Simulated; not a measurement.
# Calculated records

Mg4CdW, from a guessed structure to a relaxed one. The structure is cubic, space group F-43m (No. 216). The conventional cell has a = 7.814 Å, b = 7.814 Å, c = 7.814 Å, α = 90.00°, β = 90.00°, γ = 90.00°. W has 12 Mg at 3.24 Å and 4 Cd at 3.38 Å nearest. Nearest to Cd lie 12 Mg at 3.24 Å and 4 W at 3.38 Å. Mg has 6 Mg at 2.74 to 2.79 Å and 3 W at 3.24 Å and 3 Cd at 3.24 Å nearest. Farther neighbours are not listed. The calculation used DFT, PBE, plane-wave PAW, files of the set soft_1, scalar-relativistic, no spin, cell and ions relaxed at zero pressure; PAW set soft_1, with cutoff 420 eV, 6×6×6 k-mesh, Fermi-Dirac occupations, smearing width 0.05 eV, PAW set soft 1. The space group, relaxed is F-43m, the conventional cell is a = 7.814, b = 7.814, c = 7.814 Å; α = 90.0°, β = 90.0°, γ = 90.0° and the volume per atom is 19.88 Å³ (guess 24.26). It took 1 run, 4.8 s in all on 4 threads of AMD EPYC 9B45 (Zen 5), shared host (the runs of this entry). Mg4CdW relaxes to F-43m with a = 7.814, b = 7.814 and c = 7.814 Å. The guessed volume was 22 % too large. Spin-orbit coupling is left out, which can matter for elements this heavy. The runs have no spin, and magnetism wasn't tested.

[Hosts, paths, dates, database ids (printed as entryN), source tags and the programs' standing remarks are cut or masked in the printed files.]
